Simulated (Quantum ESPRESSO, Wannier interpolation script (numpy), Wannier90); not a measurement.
# 1T WS2 monolayer: intrinsic spin Hall effect, part 2 of 3

Wanted: a Wannier model of 1T WS2 monolayer with spin–orbit coupling and its spin Hall conductivity.

Quantum ESPRESSO and Wannier90; PBE, plane waves, spinors with spin–orbit coupling; Wannier interpolation.

So far. Step 3 (Relaxation): Over 9 geometries the lattice constant goes from 3.242 to 3.212 Å and the thickness between the outer atoms from 3.10 to 3.15 Å; the total force ends at 0.0025 eV/Å. Step 4 (Self-consistent run): The run, held to time reversal, converged; its Fermi energy lies at 1.39 eV on this program's zero.

### 8. Wannier90

Level of this step: PBE plane-wave DFT on spinors with spin-orbit coupling, PseudoDojo norm-conserving fully relativistic potentials; Wannier functions (Wannier90).

Wannier90 first disentangles the subspace, then fixes the gauge.

The input, w.win:

```
num_wann = 28
num_bands = 94
exclude_bands = 1-8
dis_win_max = 23.05
dis_froz_max = 4.39
dis_num_iter = 200
dis_conv_tol = 1e-7
dis_mix_ratio = 0.8
num_iter = 200
conv_tol = 1e-6
conv_window = 4
num_print_cycles = 50
guiding_centres = true
spinors = true
spn_formatted = true
write_u_matrices = true
begin projections
f=-0.000000,-0.000000,0.500000:s;d
f=0.333333,0.666667,0.598023:s;p
f=0.666667,0.333333,0.401977:s;p
end projections
begin unit_cell_cart
ang
 3.21180555 0.00000000 0.00000000
 -1.60590278 2.78150520 0.00000000
 0.00000000 0.00000000 16.08000000
end unit_cell_cart
begin atoms_frac
W -0.00000000 -0.00000000 0.50000000
S 0.33333333 0.66666667 0.59802339
S 0.66666667 0.33333333 0.40197661
end atoms_frac
mp_grid = 5 5 1
begin kpoints
 0.0000000000 0.0000000000 0.0000000000
 0.0000000000 0.2000000000 0.0000000000
 0.0000000000 0.4000000000 0.0000000000
 ... (the rest of the uniform mesh)
end kpoints
```

Launch:

```sh
> OMP_NUM_THREADS=1 mpirun -n 4 wannier90.x w > wannier90.out
```

The program printed:

```text
[excerpt: banners, tables of k-points and intermediate centres left out]
                                    SYSTEM
                                    ------
                              Lattice Vectors (Ang)
                    a_1     3.211806   0.000000   0.000000
                    a_2    -1.605903   2.781505   0.000000
                    a_3     0.000000   0.000000  16.080000
                   Unit Cell Volume:     143.65315  (Ang^3)
                        Reciprocal-Space Vectors (Ang^-1)
                    b_1     1.956278   1.129458  -0.000000
                    b_2     0.000000   2.258916   0.000000
                    b_3     0.000000  -0.000000   0.390745
 *----------------------------------------------------------------------------*
 |   Site       Fractional Coordinate          Cartesian Coordinate (Ang)     |
 +----------------------------------------------------------------------------+
 | w    1   0.00000   0.00000   0.50000   |    0.00000   0.00000   8.04000    |
 | s    1   0.33333   0.66667   0.59802   |   -0.00000   1.85434   9.61622    |
 | s    2   0.66667   0.33333   0.40198   |    1.60590   0.92717   6.46378    |
 *----------------------------------------------------------------------------*
                                ------------
                                K-POINT GRID
                                ------------
             Grid size =  5 x  5 x  1      Total points =   25
 *---------------------------------- MAIN ------------------------------------*
 |  Number of Wannier Functions               :                28             |
 |  Number of Objective Wannier Functions     :                28             |
[... cut ...]
[... further iterations ...]
    100    -0.337E-02     0.0670910031       39.3885055983       1.70  <-- CONV
    150    -0.132E-02     0.0623367540       39.3078650983       2.02  <-- CONV
    200    -0.877E-03     0.0399290909       39.2735094280       2.35  <-- CONV
 Final State
  WF centre and spread    1  (  0.000000, -0.000000, -8.040000 )     1.79543269
  WF centre and spread    2  (  0.000000,  0.000000,  8.040000 )     1.79543266
  WF centre and spread    3  (  0.000000, -0.000000, -8.040000 )     2.03444370
  WF centre and spread    4  (  0.000000,  0.000000,  8.040000 )     2.03444505
  WF centre and spread    5  (  0.000000, -0.000000, -8.040000 )     1.56262070
  WF centre and spread    6  (  0.000000,  0.000000,  8.040000 )     1.56262070
  WF centre and spread    7  (  0.000000, -0.000000,  8.040000 )     1.56785621
  WF centre and spread    8  ( -0.000000,  0.000000, -8.040000 )     1.56785621
  WF centre and spread    9  (  0.000000, -0.000000, -8.040000 )     1.83705479
  WF centre and spread   10  (  0.000000, -0.000000,  8.040000 )     1.83705492
  WF centre and spread   11  (  0.000000, -0.000000,  8.040000 )     1.63750833
  WF centre and spread   12  ( -0.000000,  0.000000, -8.040000 )     1.63750753
  WF centre and spread   13  (  0.052262,  1.825674, -6.948262 )     1.18787726
  WF centre and spread   14  (  0.052262,  1.825674, -6.948262 )     1.18787725
  WF centre and spread   15  (  0.013278,  2.335170, -6.341873 )     1.13825955
  WF centre and spread   16  (  0.013278,  2.335170, -6.341873 )     1.13825957
  WF centre and spread   17  ( -0.439923,  1.656085, -6.352297 )     1.13955926
  WF centre and spread   18  ( -0.439923,  1.656086, -6.352298 )     1.13955932
  WF centre and spread   19  (  0.372729,  1.601160, -6.252119 )     1.13522287
  WF centre and spread   20  (  0.372728,  1.601159, -6.252119 )     1.13522290
  WF centre and spread   21  (  1.553640,  0.955831,  6.948262 )     1.18787725
  WF centre and spread   22  (  1.553641,  0.955831,  6.948262 )     1.18787722
  WF centre and spread   23  (  1.592625,  0.446335,  6.341873 )     1.13825956
  WF centre and spread   24  (  1.592625,  0.446335,  6.341873 )     1.13825954
  WF centre and spread   25  (  2.045826,  1.125419,  6.352298 )     1.13955933
  WF centre and spread   26  (  2.045826,  1.125420,  6.352298 )     1.13955927
  WF centre and spread   27  (  1.233175,  1.180346,  6.252118 )     1.13522289
  WF centre and spread   28  (  1.233175,  1.180346,  6.252119 )     1.13522286
  Sum of centres and spreads ( 12.847222, 22.252042, -0.000000 )    39.27350939
         Spreads (Ang^2)       Omega I      =    33.830270234
        ================       Omega D      =     0.023505021
                               Omega OD     =     5.419734172
    Final Spread (Ang^2)       Omega Total  =    39.273509428
 Writing checkpoint file w.chk... done
 *---------------------------------------------------------------------------*
 |                               PLOTTING                                    |
 *---------------------------------------------------------------------------*
 *===========================================================================*
 *===========================================================================*
 All done: wannier90 exiting
```

Hardware: 4 MPI ranks of Arm Neoverse V2, shared host.

Read from the output:

- gauge-invariant spread: 33.83 Å²
- diagonal spread: 0.02351 Å²
- off-diagonal spread: 5.420 Å²
- total spread: 39.27 Å²

### 9. Check of the interpolation

Before any sum the model is held against the path.

The input, w.win:

```
(the same file with)
geninterp = true
```

Launch:

```sh
> OMP_NUM_THREADS=1 postw90.x w > geninterp.out
```

The program printed:

```text
[excerpt: banners, tables of k-points and intermediate centres left out]
                                    SYSTEM
                                    ------
                              Lattice Vectors (Ang)
                    a_1     3.211806   0.000000   0.000000
                    a_2    -1.605903   2.781505   0.000000
                    a_3     0.000000   0.000000  16.080000
                   Unit Cell Volume:     143.65315  (Ang^3)
                        Reciprocal-Space Vectors (Ang^-1)
                    b_1     1.956278   1.129458  -0.000000
                    b_2     0.000000   2.258916   0.000000
                    b_3     0.000000  -0.000000   0.390745
 *----------------------------------------------------------------------------*
 |   Site       Fractional Coordinate          Cartesian Coordinate (Ang)     |
 +----------------------------------------------------------------------------+
 | w    1   0.00000   0.00000   0.50000   |    0.00000   0.00000   8.04000    |
 | s    1   0.33333   0.66667   0.59802   |   -0.00000   1.85434   9.61622    |
 | s    2   0.66667   0.33333   0.40198   |    1.60590   0.92717   6.46378    |
 *----------------------------------------------------------------------------*
 *-------------------------------- POSTW90 -----------------------------------*
 |  Number of Wannier Functions               :                28             |
 |  Number of electrons per state             :                 1             |
 |  Scissor shift applied to conduction bands :             0.000             |
 |  Number of valence bands                   :       not defined             |
 |  Fermi energy (eV)                         :             0.000             |
 |  Output verbosity (1=low, 5=high)          :                 1             |
[... cut ...]
 *----------------------------------------------------------------------------*
 *----------------------------------------------------------------------------*
 *------------------------Generic Band Interpolation--------------------------*
 |  Compute Properties at given k-points      :                 T             |
 |  Calculate band gradients                  :                 F             |
 |  Write data into a single file             :                 T             |
 *----------------------------------------------------------------------------*
 *---------------------------------- K-MESH ----------------------------------*
 +----------------------------------------------------------------------------+
 |                    Distance to Nearest-Neighbour Shells                    |
 |                    ------------------------------------                    |
 |          Shell             Distance (Ang^-1)          Multiplicity         |
 |          -----             -----------------          ------------         |
 +----------------------------------------------------------------------------+
 | The b-vectors are chosen automatically                                     |
 | The following shells are used:                       1,  2                 |
 +----------------------------------------------------------------------------+
 |                        Shell   # Nearest-Neighbours                        |
 |                        -----   --------------------                        |
 |                          1               2                                 |
 |                          2               6                                 |
 +----------------------------------------------------------------------------+
 | Completeness relation is fully satisfied [Eq. (B1), PRB 56, 12847 (1997)]  |
 +----------------------------------------------------------------------------+
 |                  b_k Vectors (Ang^-1) and Weights (Ang^2)                  |
 |                  ----------------------------------------                  |
 |            No.         b_k(x)      b_k(y)      b_k(z)        w_b           |
 |            ---        --------------------------------     --------        |
 +----------------------------------------------------------------------------+
 |                           b_k Directions (Ang^-1)                          |
 |                           -----------------------                          |
 |            No.           x           y           z                         |
 |            ---        --------------------------------                     |
 +----------------------------------------------------------------------------+
 Reading restart information from file w.chk :
 written on   at 23:59:47 ... done
 *---------------------------------------------------------------------------*
 |                      Generic Band Interpolation routines                  |
 *---------------------------------------------------------------------------*
 |                                All done.                                  |
 *---------------------------------------------------------------------------*
 *===========================================================================*
 *===========================================================================*
 All done: postw90 exiting
```

The job ended (1 MPI rank).

Wannier model against the run's bands. The electronic bands at the labelled points (eV, zero at the Fermi level; # counts the bands kept):

```csv
point,#11,#12,#13,#14,#15,#16,#17,#18
Γ,-0.79,-0.79,-0.66,-0.66,-0.58,-0.58,-0.53,-0.53
halfway,-2.17,-2.17,-1.53,-1.53,0.68,0.68,1.00,1.00
M,-2.15,-2.15,-1.93,-1.93,1.40,1.40,2.02,2.02
halfway,-3.27,-3.27,-0.73,-0.73,1.25,1.25,1.79,1.79
K,-4.18,-4.18,0.56,0.56,0.71,0.71,1.09,1.09
halfway,-2.44,-2.44,-0.73,-0.73,0.04,0.04,1.55,1.55
Γ,-0.79,-0.79,-0.66,-0.66,-0.58,-0.58,-0.53,-0.53
```

The same for DFT:

| point | #11 | #12 | #13 | #14 | #15 | #16 | #17 | #18 |
| --- | --- | --- | --- | --- | --- | --- | --- | --- |
| Γ | -0.79 | -0.79 | -0.66 | -0.66 | -0.58 | -0.58 | -0.53 | -0.53 |
| M | -2.17 | -2.17 | -1.98 | -1.98 | 1.53 | 1.53 | 2.32 | 2.32 |
| K | -3.98 | -3.98 | 0.53 | 0.53 | 0.63 | 0.63 | 0.99 | 0.99 |
| Γ | -0.79 | -0.79 | -0.66 | -0.66 | -0.58 | -0.58 | -0.53 | -0.53 |

This step gave:

```
miss along the path near the Fermi energy, r.m.s.  : 0.0412 eV
miss along the path near the Fermi energy, largest : 0.1296 eV
```

### 10. Sums over the zone

The spin Berry curvature peaks sharply where spin–orbit coupling splits states near the Fermi energy, so the sum is repeated on finer meshes, and a temperature smooths the occupation step.

A script takes Wannier90's subspace and gauge as they are, with no iterations of its own, and reads the exact spin matrices. Pairs of states closer than 0.02 eV are damped in the spin and orbital sums (the key broadening serves the optics alone). Meshes are rounded to multiples of the Wannier mesh, and the results are averaged over the point group, which imposes its zeros and equalities. The cell holds 16.1 Å along the normal, vacuum included. Logs give S/cm of that cell; tables and results give the sheet's conductance, and components with a current or field along the normal have no meaning.

The input, berry.in:

```
seed = w
model = wannier90
reduce_mesh = true
fermi_energy = 1.38827
temperature = 100
threads = 4
electrons = 18
meshes = 60 60 1  125 125 1  190 190 1
outer_window = -14.24 23.05
frozen_window = -14.24 4.39
broadening = 0.2
filled_bands = 18
```

Launch:

```sh
> python berry.py berry.in
```

The program printed:

```text
Wannier interpolation of Berry-phase quantities

 bands 94, functions 28, k-points 25 (5 5 1), neighbours 8
 states in the outer window: 76 to 92; frozen: 22 to 24
 subspace: Omega_I = 33.8303 A^2 [...]; least singular value of the projections 2.76e-01; [...]; share on the trial orbitals 0.9609
 total spread 39.2735 A^2
   n      centre (A)                     spread (A^2)
   1    0.0000    0.0000    8.0400     1.7954
   2    0.0000    0.0000    8.0400     1.7954
   3    0.0000    0.0000    8.0400     2.0344
   4    0.0000    0.0000    8.0400     2.0344
   5    0.0000    0.0000    8.0400     1.5626
   6    0.0000    0.0000    8.0400     1.5626
[...]
sums are averaged over 24 operations of the point group (12 with time reversal)
 Fermi level of the model for 18 electrons at 100 K: 1.3943 eV (+6 meV from the typed one)
 model ready after 1 s

 anomalous Hall conductivity at the Fermi level (S/cm)
   mesh            T = 0: yz          zx          xy    |  T: yz          zx          xy       seconds   points summed
   60   60    1          0.0         0.0         0.0  |         0.0         0.0         0.0       1.2      3600
  125  125    1          0.0         0.0         0.0  |         0.0         0.0         0.0       0.6      1625
  190  190    1          0.0         0.0         0.0  |         0.0         0.0         0.0       1.2      3500
 mesh 60 60 1: spin Hall z:xy x:yz y:zx    -120.6      -8.7      -9.8; orbital    -894.7      92.3    1551.0; Nernst   0.000   0.000   0.000
 mesh 125 125 1: spin Hall z:xy x:yz y:zx    -156.0      -9.1     -10.1; orbital    -859.2      91.3    1499.9; Nernst   0.000   0.000   0.000
 mesh 190 190 1: spin Hall z:xy x:yz y:zx    -157.2      -9.1     -10.2; orbital    -856.5      91.5    1495.8; Nernst   0.000   0.000   0.000
 largest part removed by the averaging on the shifted mesh 60 60 1 (noise of model and mesh): ahc 0, shc 11, ohc 56

 at the Fermi level, T = 100 K: states below 17.999, density of states 0.869 /eV a cell
[...]
plasma energies xx yy zz (eV):    2.439    2.439    0.000
[...]
spin Hall conductivity ((hbar/e) S/cm); rows current, columns field
   x       -69.9        0.0        0.0
             0.0       69.9       -9.1
             0.0       10.2        0.0
   y         0.0       69.9        9.1
            69.9        0.0        0.0
           -10.2        0.0        0.0
   z         0.0     -157.2        0.0
           157.2        0.0        0.0
             0.0        0.0        0.0
 orbital (atom-centred) Hall conductivity ((hbar/e) S/cm); rows current, columns field
   x       177.7        0.0        0.0
             0.0     -177.7       91.5
             0.0    -1495.8        0.0
   y         0.0     -177.7      -91.5
          -177.7        0.0        0.0
          1495.8        0.0        0.0
   z         0.0     -856.5        0.0
           856.5        0.0        0.0
             0.0        0.0        0.0
[...]
hybrid Wannier centres of the lowest 18 bands of the model
   normal  place   least direct gap (eV)   Z2
   b3      0.0          0.073                  1

 done after 5 s
```

Elapsed: 5.1 s, on 4 threads; peak memory 0.19 GiB; 15 s of CPU time.

The model follows the run's bands within 1.5 eV of the Fermi energy to 41 meV r.m.s. and 130 meV at worst, inside the 50 and 400 meV that were set as limits.

On the meshes from coarse to fine the spin Hall component z:xy at 100 K reads -0.501, -0.648 and -0.652 (hbar/e) e²/h. The last step changes it by under 1 %.

The hybrid Wannier centre by k along the second vector; 7 of 18 lines; values in fraction of the first vector:

| k along the second vector | 1 | 2 | 3 | 4 | 5 | 6 | 7 |
| --- | --- | --- | --- | --- | --- | --- | --- |
| 0.00 | 0.001 | 0.001 | 0.23 | 0.23 | 0.345 | 0.345 | 0.425 |
| 0.05 | 0.019 | 0.121 | 0.146 | 0.304 | 0.321 | 0.356 | 0.358 |
| 0.10 | 0.024 | 0.136 | 0.154 | 0.315 | 0.33 | 0.355 | 0.356 |
| 0.15 | 0.0380 | 0.148 | 0.163 | 0.324 | 0.337 | 0.354 | 0.356 |
| 0.20 | 0.063 | 0.156 | 0.179 | 0.321 | 0.333 | 0.36 | 0.363 |
| 0.25 | 0.107 | 0.16 | 0.21 | 0.317 | 0.326 | 0.366 | 0.37 |
| 0.30 | 0.133 | 0.163 | 0.252 | 0.315 | 0.325 | 0.361 | 0.37 |
| 0.35 | 0.115 | 0.169 | 0.248 | 0.327 | 0.335 | 0.352 | 0.366 |
| 0.40 | 0.083 | 0.175 | 0.218 | 0.34 | 0.345 | 0.355 | 0.364 |
| 0.45 | 0.043 | 0.181 | 0.199 | 0.349 | 0.351 | 0.359 | 0.364 |
| 0.50 | 0.189 | 0.189 | 0.352 | 0.352 | 0.363 | 0.363 | 0.424 |
| 0.55 | 0.043 | 0.181 | 0.199 | 0.349 | 0.351 | 0.359 | 0.364 |
| 0.60 | 0.0830 | 0.175 | 0.218 | 0.34 | 0.345 | 0.355 | 0.364 |
| 0.65 | 0.115 | 0.169 | 0.248 | 0.327 | 0.335 | 0.352 | 0.366 |
| 0.70 | 0.133 | 0.163 | 0.252 | 0.315 | 0.325 | 0.361 | 0.37 |
| 0.75 | 0.107 | 0.16 | 0.21 | 0.317 | 0.326 | 0.366 | 0.37 |
| 0.80 | 0.063 | 0.156 | 0.179 | 0.321 | 0.333 | 0.36 | 0.363 |
| 0.85 | 0.0380 | 0.148 | 0.163 | 0.324 | 0.337 | 0.354 | 0.356 |
| 0.90 | 0.024 | 0.136 | 0.154 | 0.315 | 0.33 | 0.355 | 0.356 |
| 0.95 | 0.0190 | 0.121 | 0.146 | 0.304 | 0.321 | 0.356 | 0.358 |
| 1.00 | 0.001 | 0.001 | 0.23 | 0.23 | 0.345 | 0.345 | 0.425 |

The lowest 18 bands of the model come within 73 meV of the next, too close against the model's miss for its index to be trusted.

T = 100 K, mesh [190, 190, 1]. Table of spin Hall conductivity, z:xy by shift of the Fermi energy, zero at the neutral filling:

| shift of the Fermi energy (eV) | spin Hall conductivity, z:xy ((hbar/e) e²/h) |
| --- | --- |
| -1.50 | -0.51 |
| -1.40 | -0.573 |
| -1.30 | -0.673 |
| -1.20 | -0.811 |
| -1.10 | -0.863 |
| -1.00 | -0.687 |
| -0.90 | -0.486 |
| -0.80 | -0.132 |
| -0.65 | -0.025 |
| -0.55 | -0.599 |
| -0.45 | -0.401 |
| -0.35 | -0.386 |
| -0.25 | -0.422 |
| -0.15 | -0.487 |
| -0.05 | -0.581 |
| 0.00 | -0.652 |
| 0.05 | -0.697 |
| 0.15 | -0.745 |
| 0.25 | -1.08 |
| 0.35 | -1.28 |
| 0.45 | -1.24 |
| 0.55 | -1.05 |
| 0.65 | -0.64 |
| 0.80 | 0.015 |
| 0.90 | 0.205 |
| 1.00 | 0.368 |
| 1.10 | 0.513 |
| 1.20 | 0.575 |
| 1.30 | 0.574 |
| 1.40 | 0.52 |
| 1.50 | 0.372 |

(Part 2 of 3 ends here.)

[Logs and program files are shortened in this print: banners, set-up blocks, solver, clock and traceback lines can be left out without a mark of their own.]

[Logs are printed without paths, hosts, clocks, repeated set-up lines and the standing remarks that a program may print on its own settings, such as how far it seeks lower states.]

[Hosts, paths, dates, database ids (printed as entryN), source tags and the programs' standing remarks are cut or masked in the printed files.]

[Where a cell is said to come from a database of computed structures, the database is the Materials Project.]

[Lattice constants of own cells that a recipe calls measured were typed without a cited source.]

[This study's Quantum ESPRESSO runs used version 7.5.]
